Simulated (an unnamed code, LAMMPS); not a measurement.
# How settings change the result for Na+ FSI- in dimethoxyethane and ethylene carbonate and a fluorinated ether (TTE) at 350 K (144 atoms), part 5 of 5

Aim: see how far forces, energy, pressure and gap of Na+ FSI- in dimethoxyethane and ethylene carbonate and a fluorinated ether (TTE) at 350 K (144 atoms) move when the settings change, and what each change costs. A setting counts as converged where the r.m.s. difference of forces stays under 1 % of the r.m.s. force.

unnamed code; Kohn-Sham DFT, PBE+D4, PAW (set soft_2), plane waves.

The cell: 36 F, 34 C, 22 O, 44 H, 2 N, 4 S and 2 Na. The network of contacts between molecules at the start is that of the classical potential that made the cell. The density was typed from a rule of thumb and may lie off the real one at this temperature. Sampling is at Γ alone, for a cell whose shortest periodic width is 12 Å.

So far. Step 10 (Norm-conserving potentials (1320 eV)): Forces differ from the reference by 34 meV/Å r.m.s., 3.8 % of their size; the pressure by +0.12 GPa and the gap by -0.020 eV. It took 2.3 min and 17 cycles; the reference's time can't be set against it, since the two runs asked for unlike analyses. Step 11 (Spin polarised): Forces differ from the reference by 0.015 meV/Å r.m.s., 0.0017 % of their size.

## Step 13: The reference in detail (continued)

Electrostatic potential energy in the ac plane at fractional y = 0.129, with atoms of C and O and N and S and F within 0.2 Å of it. With pseudopotentials it is smooth inside the atoms' cores, unlike the true potential.

Values in eV, 13 rows by 16 columns, each cell a mean:
```
  4 -15 -35 -35 -22 -32 -38 -12   4   3 -24 -27  -6 -20  -2   5
  6   1 -20 -20  -2  -9 -15   0   5   5   3  -5 -11 -35 -18   3
  5   5   5   4   5   5   5   6   6   6   5   5   4   1  -9   2
  5   5   5   6   6   6   6   5   4   0  -1   5   6   6   6   6
  6 -16 -27  -2   3   6   6   4  -4 -14   2   5   6   5  -4   5
  6  -5 -16 -12  -1   5   6   5  -1  -6   1   5   5   1 -19   2
  6   5   2 -10 -11   6   6  -1  -5   4   3   4   5   4   2   4
 -3 -12  -4  -6  -2   6   6   6   6   5   5   5   5   5   5   6
-11 -25  -3  -5   2   5   5   5   5   3   4   5   5   6   6   6
  6   6   5 -16  -5   5   5   5   5 -16  -6   6   6   6   6   6
  6   6   6   6   6   6   6   6   6   5   5   5   5   5   6   6
  5   4   6   6   5   5   3 -11   2   5   4  -1 -13   1   5   6
 -3 -36 -12 -10 -34 -13 -17 -36  -5   3 -12 -20 -31  -5   4   6
```
Columns run along a (12.4 Å; values clipped at the 3rd and 97th percentile), rows up along c (12.4 Å). Atoms in or near the plane, at fractional coordinates: C at (0.84, 0.90), C at (0.68, 0.98), O at (0.12, 0.62), O at (0.07, 0.36), N at (0.27, 0.01), S at (0.18, 0.93), F at (0.09, 0.02), S at (0.38, 0.95), F at (0.46, 0.05).

Mean intrinsic-atomic-orbital charges: C +0.19, F -0.30, H +0.19, N -1.02, Na +0.78, O -0.57 e.

## Step 14: Local order

These statistics describe the geometry on which the runs were made.

Density 1.47 g/cm³, 13.26 Å³ an atom.

Pair distribution functions g(r), in bins of 0.2 Å:

```
r (Å)  total   H-H   H-F    H-C   H-O   H-S   H-N
 1.00   1.85  0.00  0.00  12.85  0.00  0.00  0.00
 1.20   0.96  0.00  0.00   6.00  0.00  0.00  0.00
 1.40   2.59  0.00  0.00   0.00  0.00  0.00  0.00
 1.60   0.66  1.14  0.00   0.00  0.00  0.00  0.00
 1.80   0.47  4.80  0.14   0.00  0.00  0.00  0.00
 2.00   0.87  0.00  1.80   0.71  5.07  0.00  0.00
 2.20   1.44  0.96  0.78   2.89  1.85  0.00  0.00
 2.40   1.66  1.74  1.50   0.69  0.55  0.00  0.00
 2.60   0.99  1.28  1.48   0.88  1.26  0.00  1.25
 2.80   0.93  1.09  1.24   1.32  1.00  0.00  0.00
 3.00   0.63  1.38  0.36   0.63  0.62  1.50  0.94
 3.20   0.80  0.93  0.98   0.50  1.00  1.73  0.00
 3.40   0.88  0.81  0.88   0.79  1.36  0.76  0.76
 3.60   0.78  0.60  0.88   0.75  0.79  1.33  1.35
 3.80   1.02  1.20  0.89   1.08  0.81  1.20  1.83
 4.00   0.90  0.59  0.63   1.05  0.84  1.33  0.52
 4.20   0.90  0.67  0.94   0.92  1.07  0.97  2.46
 4.40   0.97  1.25  0.93   0.93  0.81  1.09  0.45
 4.60   1.12  1.22  0.88   1.01  1.11  0.82  1.64
 4.80   1.07  1.29  1.08   0.94  1.19  1.11  0.77
 5.00   1.04  0.72  0.88   1.06  1.07  0.69  2.05
 5.20   1.06  0.87  1.08   1.09  1.16  1.45  1.28
 5.40   1.06  1.24  1.00   0.96  0.91  1.03  0.59
 5.60   1.03  0.80  0.99   1.14  1.03  1.50  1.09
 5.80   1.05  0.97  1.18   0.99  0.93  1.14  0.52
 6.00   0.92  0.96  0.84   0.91  0.82  1.20  0.98
```

Local excerpt of 12 atoms (numbers count through the whole input) about S130, which bears the longest force; x, y, z are measured from there.

```
atom      x      y      z  distance (Å)  intrinsic-atomic-orbital charge (e)     Fx     Fy  Fz (eV/Å)
S130   0.00   0.00   0.00          0.00                                 2.32  -2.31   0.50      -3.81
O132  -0.14   1.45  -0.15          1.46                                -0.87   0.55  -0.81      -0.23
O131  -1.23  -0.76  -0.20          1.46                                -0.88   0.63   0.36       0.89
N125   1.02  -0.47   1.08          1.56                                -1.02   0.54   0.18      -0.33
F133   0.82  -0.50  -1.27          1.59                                -0.49   0.87   0.14      -0.33
S126   0.46  -0.11   2.46          2.51                                 2.40   0.16  -0.66       3.32
F129  -0.41   1.16   2.26          2.57                                -0.48  -1.44   1.82      -0.14
H104  -2.36   0.26   1.73          2.94                                 0.15  -0.94  -0.69       0.34
 H80   3.09   0.72  -0.07          3.17                                 0.19  -0.03  -0.31       0.49
 H51  -2.36   1.88  -1.00          3.18                                 0.21  -0.26   0.46      -0.87
 F60   0.94  -2.94   0.75          3.18                                -0.27  -0.99  -1.06       1.17
O128  -0.50  -1.04   3.02          3.23                                -0.90   0.33  -0.52      -0.19
```

## Step 15: What came out

```yaml
free_energy_per_atom: -403.7256 eV/atom
pressure: 2.393 GPa
r_m_s_force_component: 0.8909 eV/Å
spacing_of_highest_filled_and_lowest_empty_level: 4.276 eV
wall_time_of_the_9_dft_runs: 14 min
```

**Reading.** Tightening the reference moves its forces by 0.53 % with a cutoff of 600 eV and 9.0e-4 % with the preset high at the same cutoff, within the tolerance. No finished run tests a denser k-mesh on its own, so convergence there is open. Of the other numerical variants, support functions medium (0.62 %) stays within 1 % of the reference. Functional revPBE+D4 (15 %), functional BLYP+D4 (21 %) and functional HSE06+D4 (46 %) is in doubt, since the dispersion model switches parameters near this geometry. The change to norm-conserving potentials (1320 eV) moves the forces by 34 meV/Å r.m.s. (3.8 %). Left aside here: functional revPBE+D4 (132 meV/Å), functional BLYP+D4 (191 meV/Å), functional HSE06+D4 (411 meV/Å) and spin polarised (0.015 meV/Å). At 144 atoms the run with support functions medium takes roughly 5.5 times the time of plane waves (whose run also made extra analyses, so the like-for-like ratio is larger), in 18 SCF cycles against 11. In energy the support functions at preset levels lie below plane waves at 420 eV. Their grid holds more waves than that cutoff, so part of the difference is likely the reference's own basis error.

The highest filled and lowest empty levels differ by 4.28 eV (at Γ alone); a semilocal functional tends to put such gaps too low. In a disordered cell it changes from sample to sample and from frame to frame.

Caveats: In the spin-polarised runs the search for a state of lower energy was switched off. The force components of 0.89 eV/Å r.m.s. reflect the temperature of the frame as well as the gap between the generating potential and DFT, above all in bond lengths inside molecules. The program warns that the dispersion model switches its C6 values near this geometry, which can put artefacts into forces and pressure. The pressure of 2.4 GPa is that of one thermal frame, in which the classical model's bond lengths enter as well as the volume, without the kinetic term and with the strain of bonds inside molecules.

Wall times in the study that this comes from, which may hold more runs than are used here (NaH22C17S2NO11F18, 144 atoms), on shared hosts:

| program | run | level | k-mesh | cutoff | hardware | runs | wall time |
| --- | --- | --- | --- | --- | --- | --- | --- |
| unnamed code | SCF and DOS | PBE+D4 | 1×1×1 | 420 eV | 8 threads of Arm Neoverse V1 | 2 | 26 to 32 s each |
| unnamed code | SCF and DOS | PBE+D4, medium-accuracy support functions | 1×1×1 | 631 eV | 8 threads of Arm Neoverse V1 | 1 | 2.4 min |
| unnamed code | SCF and DOS | revPBE+D4 | 1×1×1 | 420 eV | 8 threads of Arm Neoverse V1 | 1 | 25 s |
| unnamed code | SCF and DOS | BLYP+D4 | 1×1×1 | 420 eV | 8 threads of Arm Neoverse V1 | 1 | 37 s |
| unnamed code | SCF and DOS | PBE+D4 | 1×1×1 | 600 eV | 8 threads of Arm Neoverse V1 | 1 | 41 s |
| unnamed code | SCF and DOS | HSE06+D4 | 1×1×1 | 420 eV | 8 threads of Arm Neoverse V1 | 1 | 6.7 min |
| unnamed code | SCF and DOS | PBE+D4 | 1×1×1 | 1320 eV | 8 threads of Arm Neoverse V1 | 1 | 2.3 min |
| unnamed code | SCF and DOS | PBE+D4, spin-polarised | 1×1×1 | 420 eV | 8 threads of Arm Neoverse V1 | 1 | 26 s |

[Logs are printed without paths, hosts, clocks, repeated set-up lines and the standing remarks that a program may print on its own settings, such as how far it seeks lower states.]

[Hosts, paths, dates, database ids (printed as entryN), source tags and the programs' standing remarks are cut or masked in the printed files.]
